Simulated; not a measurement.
## Slab bands of 2 layers of Bi on Au(111)

Wanted: the bands of 2 layers of Bi on Au(111), and its levels against the vacuum.

Method: plane-wave DFT, PBE, built-in PAW, in the first sound run; inputs show where later runs differ.

### Step 1. Starting point

The cell holds 10 atoms: 8 Au and 2 Bi. Its edges and angles: a = 2.885 Å, b = 2.885 Å, c = 39.200 Å, α = 90.0°, β = 90.0°, γ = 60.0°. Vacuum lies along c.

### Step 2. Relaxation

The structure is relaxed first, because levels and dipoles at a surface follow the positions of the outer atoms.

The input, input.yaml:

```yaml
crystal:
  lattice:
    - [2.8849956672, 0.0, 0.0]
    - [1.4424978336, 2.4984795376, 0.0]
    - [0.0, 0.0, 39.2003018846]
  atoms:
    - { symbol: Au, position: [0.0, 0.0, 0.2295900686] }
    - { symbol: Au, position: [0.3333333333, 0.3333333333, 0.2896811645] }
    - { symbol: Au, position: [0.6666666667, 0.6666666667, 0.3497722603] }
    - { symbol: Au, position: [0.0, 0.0, 0.4098633562] }
    - { symbol: Au, position: [0.3333333333, 0.3333333333, 0.4699544521] }
    - { symbol: Au, position: [0.6666666667, 0.6666666667, 0.5300455479] }
    - { symbol: Au, position: [0.0, 0.0, 0.5901366438] }
    - { symbol: Au, position: [0.3333333333, 0.3333333333, 0.6502277397] }
    - { symbol: Bi, position: [0.6666666667, 0.6666666667, 0.7103188355] }
    - { symbol: Bi, position: [0.0, 0.0, 0.7704099314] }
kpoints:
  mp_grid: { grid: [18, 18, 1] }
hamiltonian:
  xc: pbe
scf:
  occupations: { method: fermi_dirac, width: 0.1 }
  convergence: { dr2_threshold: 1.0e-08 }
efield:
  axis: 3
  dipole_correction: true
  ramp_position: 0.97
  ramp_width: 0.06
relax:
  f_tol: 0.01
  max_steps: 60
  constraints: [{ sites: [2, 3, 4, 5] }]
output:
  write_potential: true
  write_density: true
  volumetric_format: npy
```

Launch:

```bash
$ dft run input.yaml --threads 4 --pin off --max-ram 12288MiB --backend cpu --events-out ev --progress --plain --runs-dir out
```

Numbers of over 12 decimals in the logs are rounded to 6 here.

Output:

```text
Engine: dft, aarch64-unknown-linux-gnu
Pseudopotentials: kind: paw
Pseudopotential: Au, paw, valence charge 19, recommended cutoff 420 eV (normal), Au.paw
Pseudopotential: Bi, paw, valence charge 15, recommended cutoff 420 eV (normal), Bi.paw
Functional definition: PBE
  parameter kappa = 0.804
  parameter beta = 0.066725
  exchange = pbe_x(kappa = kappa, mu = beta*pi^2/3)
  correlation = pbe_c(beta = beta)
Crystal: 10 atoms, lattice volume = 282.560 Å³
Basis set: ecut = 420 eV, 5519 PW (Γ), exchange–correlation on 40×40×540 points (8 copies of the dense FFT grid, shifted against one another)
Bands: 110, of which v1, the nominal top of the filled ones, is band 91 counted from 1 (90 counted from 0)
Symmetry: 6 space group operations
Space group: P3m1 (ITA 156), of the structure as read, at distance tolerance 6.6e-5 Å
k-points: 37 of 324 (time reversal used)
Non-local potential: Au, projectors of the file, l = 0: 3, l = 1: 2, l = 2: 2, l = 3: 1
Non-local potential: Bi, projectors of the file, l = 0: 2, l = 1: 2, l = 2: 2, l = 3: 2
PAW form: soft (Blöchl's): semilocal exchange-correlation on the pseudo side does not see the compensation charge
PAW one-centre angular grid: Au, 590 points (default); XC on 64 Gauss nodes
PAW one-centre angular grid: Bi, 590 points (default); XC on 64 Gauss nodes
Initial density: superposition of atomic densities (neutral atoms: chi_scale 0, normalization atom), corrected by the library's trained network
Initial wavefunctions: pseudopotential atomic-orbital guess
Functional: x = pbe(κ = 0.804, μ = 0.219515), c = pbe(β = 0.066725)
SCF iter   1: F=—  HF=-129982.088183 eV  |F-HF|=—  |Δ(HF+E_count)|=         —  Δρ=1.05e-2  dr2=4.69e1  ethr=1.77e-3  p=-0.017 e·Å  D=-1.11e-2 V/Å  ΔV_dip=0.44 eV  dr2_dipole=5.23e1  V_vac-E_F(+/−)=4.51/4.07 eV  ⟨swp⟩=8.1  Hψ=17787  notcnv=0  defer=223
efield: sawtooth ramp at fractional position 0.9700 (set: `efield.ramp_position`, or a place that a band, a saddle search or an elastic batch's reference lends), width 0.0600; the density the first Hamiltonian is built on has a dipole p = -0.017 e·Å; the dipole correction subtracts the counter field D = -1.11e-2 V/Å, which shifts the + side's vacuum level by +0.44 eV against the − side's; the planar-averaged density in the ramp window peaks in size at 2.0e-5 e/Å³
preconditioner: auto → LDOS  [metal: Δε(μ)=0.060 eV  Ē_g=13.015 eV  σ=0.100 eV  W_gap=0.15  n_scr=60 (ndim 8)  ℏωp=24.0 eV  f_vac=0.373  D(μ)=2.64/eV (n_scr^D=16)  β→1.0]
SCF iter   2: F=—  HF=-129981.620520 eV  |F-HF|=—  |Δ(HF+E_count)|=   4.68e-1  Δρ=5.45e-3  dr2=4.37e0  ethr=1.77e-3  p=0.067 e·Å  D=4.29e-2 V/Å  ΔV_dip=-1.68 eV  dr2_dipole=3.97e0  V_vac-E_F(+/−)=3.59/5.27 eV  ⟨swp⟩=2.8  Hψ=5130  notcnv=0  defer=301
SCF iter   3: F=—  HF=-129981.526577 eV  |F-HF|=—  |Δ(HF+E_count)|=   9.39e-2  Δρ=9.00e-4  dr2=8.97e-2  ethr=1.77e-3  p=0.059 e·Å  D=3.77e-2 V/Å  ΔV_dip=-1.48 eV  dr2_dipole=8.99e-2  V_vac-E_F(+/−)=3.65/5.13 eV  ⟨swp⟩=2.1  Hψ=4819  notcnv=0  defer=265
SCF iter   4: F=—  HF=-129981.526045 eV  |F-HF|=—  |Δ(HF+E_count)|=   5.33e-4  Δρ=2.28e-4  dr2=9.14e-4  ethr=4.93e-5  p=0.057 e·Å  D=3.66e-2 V/Å  ΔV_dip=-1.44 eV  dr2_dipole=5.38e-4  V_vac-E_F(+/−)=3.69/5.13 eV  ⟨swp⟩=1.7  Hψ=4209  notcnv=0  defer=280
SCF iter   5: F=—  HF=-129981.526335 eV  |F-HF|=—  |Δ(HF+E_count)|=   2.91e-4  Δρ=1.08e-4  dr2=6.06e-5  ethr=5.02e-7  p=0.058 e·Å  D=3.69e-2 V/Å  ΔV_dip=-1.45 eV  dr2_dipole=6.13e-6  V_vac-E_F(+/−)=3.69/5.13 eV  ⟨swp⟩=2.9  Hψ=7394  notcnv=0  defer=279
SCF iter   6: F=—  HF=-129981.526334 eV  |F-HF|=—  |Δ(HF+E_count)|=   1.47e-6  Δρ=6.57e-5  dr2=4.06e-5  ethr=3.33e-8  p=0.058 e·Å  D=3.72e-2 V/Å  ΔV_dip=-1.46 eV  dr2_dipole=2.07e-5  V_vac-E_F(+/−)=3.68/5.14 eV  ⟨swp⟩=2.6  Hψ=7328  notcnv=0  defer=279
SCF iter   7: F=—  HF=-129981.526341 eV  |F-HF|=—  |Δ(HF+E_count)|=   6.96e-6  Δρ=2.15e-5  dr2=3.12e-6  ethr=2.23e-8  p=0.058 e·Å  D=3.72e-2 V/Å  ΔV_dip=-1.46 eV  dr2_dipole=1.26e-8  V_vac-E_F(+/−)=3.68/5.14 eV  ⟨swp⟩=2.1  Hψ=5468  notcnv=0  defer=279
SCF iter   8: F=—  HF=-129981.526497 eV  |F-HF|=—  |Δ(HF+E_count)|=   1.56e-4  Δρ=8.90e-6  dr2=1.57e-6  ethr=1.71e-9  p=0.058 e·Å  D=3.72e-2 V/Å  ΔV_dip=-1.46 eV  dr2_dipole=9.97e-7  V_vac-E_F(+/−)=3.68/5.14 eV  ⟨swp⟩=2.9  Hψ=8359  notcnv=0  defer=278
SCF iter   9: F=—  HF=-129981.526497 eV  |F-HF|=—  |Δ(HF+E_count)|=   6.26e-8  Δρ=2.85e-6  dr2=1.03e-7  ethr=8.64e-10  p=0.058 e·Å  D=3.72e-2 V/Å  ΔV_dip=-1.46 eV  dr2_dipole=5.88e-8  V_vac-E_F(+/−)=3.68/5.14 eV  ⟨swp⟩=2.1  Hψ=5244  notcnv=0  defer=278
SCF iter  10: F=-129981.526497 eV  HF=-129981.526497 eV  |F-HF|=5.66e-9  |Δ(HF+E_count)|=   1.36e-8  Δρ=6.79e-7  dr2=2.14e-9  ethr=5.49e-12  p=0.058 e·Å  D=3.72e-2 V/Å  ΔV_dip=-1.46 eV  dr2_dipole=1.61e-10  V_vac-E_F(+/−)=3.68/5.14 eV  ⟨swp⟩=11.5  Hψ=32404  notcnv=0
SCF 1 converged in 10 iterations: F = -129981.526497 eV  dr2 = 2.14e-9
  greatest PAW one-centre occupation: 1.000 electrons in one spin orbital (limit 2), on the Au atom at site 2 (counted from 0), in its partial waves of l = 0
relax step   1: F+E_penalty+E_count = -129981.52649722 eV  Δ(F+E_penalty+E_count) = +0.000e0 eV  max|allowed force component| = 6.162e0 eV/Å  Δτ_max = 0.0000 Å  (10 SCF iters, accepted)
Initial density: handed on by an earlier stage of this run
Initial wavefunctions: those handed on with the density
iter 1 solved again at ethr=7.74e-5 eV; its pass at ethr=3.10e-3 eV (dr2=1.41e-1 eV) is discarded
SCF iter   1: F=—  HF=-129982.730085 eV  |F-HF|=—  |Δ(HF+E_count)|=         —  Δρ=3.16e-3  dr2=1.38e-1  ethr=7.74e-5  p=0.058 e·Å  D=3.72e-2 V/Å  ΔV_dip=-1.46 eV  dr2_dipole=4.92e-3  V_vac-E_F(+/−)=3.67/5.12 eV  ⟨swp⟩=2.4  Hψ=17825  notcnv=0  defer=239
efield: sawtooth ramp at fractional position 0.9700 (set: `efield.ramp_position`, or a place that a band, a saddle search or an elastic batch's reference lends), width 0.0600; the density the first Hamiltonian is built on has a dipole p = 0.058 e·Å; the dipole correction subtracts the counter field D = 3.72e-2 V/Å, which shifts the + side's vacuum level by -1.46 eV against the − side's; the planar-averaged density in the ramp window peaks in size at 1.2e-5 e/Å³
preconditioner: auto → LDOS  [metal: Δε(μ)=0.021 eV  Ē_g=12.947 eV  σ=0.100 eV  W_gap=0.05  n_scr=60 (ndim 8)  ℏωp=24.0 eV  f_vac=0.368  D(μ)=2.99/eV (n_scr^D=16)  β→1.0]
SCF iter   2: F=—  HF=-129982.723849 eV  |F-HF|=—  |Δ(HF+E_count)|=   6.24e-3  Δρ=1.76e-3  dr2=2.52e-2  ethr=7.59e-5  p=0.052 e·Å  D=3.34e-2 V/Å  ΔV_dip=-1.31 eV  dr2_dipole=8.04e-5  V_vac-E_F(+/−)=3.83/5.14 eV  ⟨swp⟩=2.0  Hψ=7220  notcnv=0  defer=239
[...]
relax step   8: F+E_penalty+E_count = -129984.20523341 eV  Δ(F+E_penalty+E_count) = -7.559e-2 eV  max|allowed force component| = 2.829e-1 eV/Å  Δτ_max = 0.2000 Å  (9 SCF iters, accepted)
relax step   9: F+E_penalty+E_count = -129984.24879223 eV  Δ(F+E_penalty+E_count) = -4.356e-2 eV  max|allowed force component| = 1.254e-1 eV/Å  Δτ_max = 0.1949 Å  (9 SCF iters, accepted)
relax step  10: F+E_penalty+E_count = -129984.27528119 eV  Δ(F+E_penalty+E_count) = -2.649e-2 eV  max|allowed force component| = 5.896e-2 eV/Å  Δτ_max = 0.2000 Å  (9 SCF iters, accepted)
relax step  11: F+E_penalty+E_count = -129984.28599925 eV  Δ(F+E_penalty+E_count) = -1.072e-2 eV  max|allowed force component| = 1.911e-2 eV/Å  Δτ_max = 0.1975 Å  (9 SCF iters, accepted)
relax step  12: F+E_penalty+E_count = -129984.28673051 eV  Δ(F+E_penalty+E_count) = -7.313e-4 eV  max|allowed force component| = 4.989e-3 eV/Å  Δτ_max = 0.0592 Å  (8 SCF iters, accepted)
relax step  13: F+E_penalty+E_count = -129984.28676381 eV  Δ(F+E_penalty+E_count) = -3.330e-5 eV  max|allowed force component| = 1.507e-2 eV/Å  Δτ_max = 0.0252 Å  (7 SCF iters, accepted)
SCF iter   1: F=—  HF=-129984.286628 eV  |F-HF|=—  |Δ(HF+E_count)|=         —  Δρ=1.06e-4  dr2=3.06e-4  ethr=1.69e-7  p=0.056 e·Å  D=3.60e-2 V/Å  ΔV_dip=-1.41 eV  dr2_dipole=1.76e-4  V_vac-E_F(+/−)=3.85/5.26 eV  ⟨swp⟩=4.2  Hψ=10572  notcnv=0  defer=282
efield: sawtooth ramp at fractional position 0.9700 (set: `efield.ramp_position`, or a place that a band, a saddle search or an elastic batch's reference lends), width 0.0600; the density the first Hamiltonian is built on has a dipole p = 0.056 e·Å; the dipole correction subtracts the counter field D = 3.60e-2 V/Å, which shifts the + side's vacuum level by -1.41 eV against the − side's; the planar-averaged density in the ramp window peaks in size at 2.2e-5 e/Å³
SCF iter   2: F=—  HF=-129984.286611 eV  |F-HF|=—  |Δ(HF+E_count)|=   1.67e-5  Δρ=4.93e-5  dr2=2.21e-5  ethr=1.68e-7  p=0.056 e·Å  D=3.60e-2 V/Å  ΔV_dip=-1.41 eV  dr2_dipole=9.09e-6  V_vac-E_F(+/−)=3.85/5.26 eV  ⟨swp⟩=1.6  Hψ=4949  notcnv=0  defer=281
SCF iter   3: F=—  HF=-129984.286627 eV  |F-HF|=—  |Δ(HF+E_count)|=   1.59e-5  Δρ=4.06e-5  dr2=1.37e-5  ethr=1.21e-8  p=0.056 e·Å  D=3.59e-2 V/Å  ΔV_dip=-1.41 eV  dr2_dipole=3.91e-8  V_vac-E_F(+/−)=3.85/5.25 eV  ⟨swp⟩=2.2  Hψ=6490  notcnv=0  defer=281
SCF iter   4: F=—  HF=-129984.286777 eV  |F-HF|=—  |Δ(HF+E_count)|=   1.50e-4  Δρ=8.09e-6  dr2=5.52e-7  ethr=7.52e-9  p=0.056 e·Å  D=3.59e-2 V/Å  ΔV_dip=-1.41 eV  dr2_dipole=7.42e-8  V_vac-E_F(+/−)=3.85/5.26 eV  ⟨swp⟩=2.5  Hψ=6370  notcnv=0  defer=281
SCF iter   5: F=-129984.286777 eV  HF=-129984.286777 eV  |F-HF|=6.10e-9  |Δ(HF+E_count)|=   1.23e-7  Δρ=1.68e-6  dr2=8.42e-9  ethr=5.49e-12  p=0.056 e·Å  D=3.59e-2 V/Å  ΔV_dip=-1.41 eV  dr2_dipole=2.11e-9  V_vac-E_F(+/−)=3.85/5.26 eV  ⟨swp⟩=9.8  Hψ=34490  notcnv=0
WARN: efield: at this solve's end the planar-averaged density reaches 2.18e-5 e/Å³ inside the ramp window [0.9445, 0.0555] (bound 1e-5 e/Å³), and -1.21e-5 e/Å³ on another of its planes; by the running means of the window's planes the mean density over a ramp is at most 1.12e-5 e/Å³, which is held to the bound (the quickstart, § The vacuum guard, A window that rings); the window's nearer edge stands 4.76 Å from this s [...]
SCF 14 converged in 5 iterations: F = -129984.286777 eV  dr2 = 8.42e-9
relax step  14: F+E_penalty+E_count = -129984.28677691 eV  Δ(F+E_penalty+E_count) = -1.310e-5 eV  max|allowed force component| = 5.648e-3 eV/Å  Δτ_max = 0.0058 Å  (5 SCF iters, accepted)
NSCF: frozen V_eff on 37 k-points
the band table was solved once a step of the walk had ended and its energy, with any forces and stress, was formed, with the checks that follow a solve (21177 applications of the Hamiltonian). They found nothing against the state; the energy, forces and stress were not computed again (output.eigenvalues in the input reference)
WARN: The input density's exchange-correlation potential varies sharply where the density is thin. Do not read a vacuum level from v_tot or v_xc, or from such a field of the output density. On a cell that repeats whose density bears no net charge and no dipole along the vacuum's axis use v_es (v_loc + v_h of the components); under efield.dipole_correction with no amplitude use v_es + v_field, which holds any external [...]
SCF converged after 5 iterations
Free energy (F): -129984.286777 eV
Harris-Foulkes:  -129984.286777 eV  (|F-HF|=6.10e-9)
Internal energy: -129984.155058 eV  (E = F + TS)
E sigma→0 (E₀):  -129984.220918 eV
Entropy (-TS):   -0.131718 eV (-13.172 meV/atom)
Fermi energy:    11.138295 eV
Dipole field:    D = 0.035896 V/Å  (p = 0.056052 e·Å, saw-weighted, corrected)
Work function:   Φ+ = 3.8469 eV   Φ− = 5.2542 eV
Levels:          The Fermi level and band energies are counted from a zero that moves with the ramp; work functions are not
Vacuum region:   at the solve's end the planar-averaged density reaches 2.18e-5 e/Å³ inside the ramp window [0.9445, 0.0555] (bound 1e-5 e/Å³), and -1.21e-5 e/Å³ on another of its planes; by the running means of the window's planes the mean density over a ramp is at most 1.12e-5 e/Å³, which is held to the bound (the quickstart, § The vacuum guard, A window that rings)
--- Per-component energies (eV) ---
  E_band       = -3279.645511
  E_kinetic    = 5455.033879
  E_local      = -408191.057218  (includes V_loc(G=0)·N_el)
  E_nonlocal   = 1715.336407
  E_hartree    = 201849.839882
  E_xc         = -2131.357575
  E_vxc        = -2496.584786  (∫ρ·V_xc dr)
  E_paw        = -98979.721086  (= ΣΔE_a)
  E_vpaw       = -3463.239060  (= ΣTr[D̂ρ^β])
  E_aug_tail   = 0.010725  (compensation charges beyond the density's cutoff)
  E_efield     = 0.001006  (sawtooth field / dipole correction)
  E_vefield    = 1.176513  (∫n·V_field dr)
  E_ewald      = 170297.758921
  E_smearing   = -0.131718  (= −TS)
  E_closure    = 0.000000  (closes the sum)
  Σ components = -129984.286777   (vs F -129984.286777, Δ=0.00e0)
--- Forces (eV/Å), atoms counted from 1 ---
  atom   1  Au     0.00000000     0.00000000     0.00113279
  atom   2  Au     0.00000000     0.00000000    -0.00171581
  atom   3  Au     0.00000000    -0.00000000    -0.39048640
  atom   4  Au    -0.00000000     0.00000000    -0.00333248
  atom   5  Au     0.00000000     0.00000000    -0.00137985
  atom   6  Au     0.00000000     0.00000000     0.39453137
  atom   7  Au     0.00000000    -0.00000000     0.00564797
  atom   8  Au    -0.00000000     0.00000000     0.00011069
  atom   9  Bi    -0.00000000     0.00000000    -0.00495233
  atom  10  Bi     0.00000000     0.00000000     0.00045230
  max |Σ_I F_I| component: 8.25e-6 eV/Å
--- Band table (eV; the first three rows and the last of 37) ---
  k-point 0: bands = [... 87 lower, 8.7505, 8.9958, 8.9958, 9.0591, 9.1372, 9.1372, 10.7035, 11.7685, ... 15 higher]
  k-point 1: bands = [... 87 lower, 8.7523, 8.8806, 8.9978, 9.0698, 9.1403, 9.7103, 10.9826, 11.9064, ... 15 higher]
  k-point 2: bands = [... 87 lower, 8.7555, 8.9375, 9.0021, 9.1493, 9.5025, 10.3186, 11.5513, 12.3349, ... 15 higher]
  k-point 36: bands = [... 87 lower, 9.0318, 12.5691, 12.6906, 13.7032, 13.7771, 13.7977, 13.9178, 14.1314, ... 15 higher]
--- Relaxed structure (14 steps of the walk, 14 accepted, 0 SCFs on fresh bases) ---
  F+E_penalty+E_count = -129984.28677691 eV   max|allowed force component| = 5.648e-3 eV/Å
  atoms:
    - { symbol: Au, position: [0, 0, 0.223134] }
    - { symbol: Au, position: [0.333333, 0.333333, 0.287122] }
    - { symbol: Au, position: [0.666667, 0.666667, 0.3497722603] }
    - { symbol: Au, position: [0.0, 0.0, 0.4098633562] }
    - { symbol: Au, position: [0.333333, 0.333333, 0.469954] }
    - { symbol: Au, position: [0.666667, 0.666667, 0.5300455479] }
    - { symbol: Au, position: [0, 0, 0.592813] }
    - { symbol: Au, position: [0.333333, 0.333333, 0.656694] }
    - { symbol: Bi, position: [0.666667, 0.666667, 0.730031] }
    - { symbol: Bi, position: [0, 0, 0.823087] }
```

It took 8.6 min on 4 threads of Arm Neoverse V1, shared host; peak memory 1.4 GiB; 34 min of CPU time.

Relaxation path:

```
step  energy less that of the first step (eV)  largest force component (eV/Å)
   1                                   0.0000                          6.1622
   2                                  -1.1927                          3.0881
   3                                  -1.8054                          1.9016
   4                                  -2.1249                          1.1803
   5                                  -2.3342                          0.8692
   6                                  -2.4909                          0.6299
   7                                  -2.6031                          0.4410
   8                                  -2.6787                          0.2829
   9                                  -2.7223                          0.1254
  10                                  -2.7488                          0.0590
  11                                  -2.7595                          0.0191
  12                                  -2.7602                          0.0050
  13                                  -2.7603                          0.0151
  14                                  -2.7603                          0.0056
```

The run keeps the 6 symmetry operations that it works with, so distortions that break them were not tested.

The atoms that moved most (Å):

```
atom     dx     dy      dz  length
Bi10  0.000  0.000   2.065   2.065
 Bi9  0.000  0.000   0.773   0.773
 Au8  0.000  0.000   0.253   0.253
 Au1  0.000  0.000  -0.253   0.253
 Au7  0.000  0.000   0.105   0.105
 Au2  0.000  0.000  -0.100   0.100
```

Numbers from this step:

| Quantity | Value |
| --- | --- |
| energy at zero smearing | -129984.2209 eV |
| work function, upper face | 3.847 eV |
| work function, lower face | 5.254 eV |
| dipole along the normal | 0.05605 e·Å |
| step between the vacuum levels | -1.407 eV |

The relaxation took 14 steps and lowered the energy by 2.8 eV; the largest force on the free atoms ends at 0.0056 eV/Å.

The work function of the upper face is 3.85 eV.

[end of part 1 of 3]

[Logs are printed without paths, hosts, clocks, repeated set-up lines and the standing remarks that a program may print on its own settings, such as how far it seeks lower states.]

[Hosts, paths, dates, database ids (printed as entryN), source tags and the programs' standing remarks are cut or masked in the printed files.]

[Maps of the electrostatic potential energy from the program leave out the sawtooth potential of an applied field or a dipole correction, so their vacuum need not be flat; planar profiles and work functions include it.]
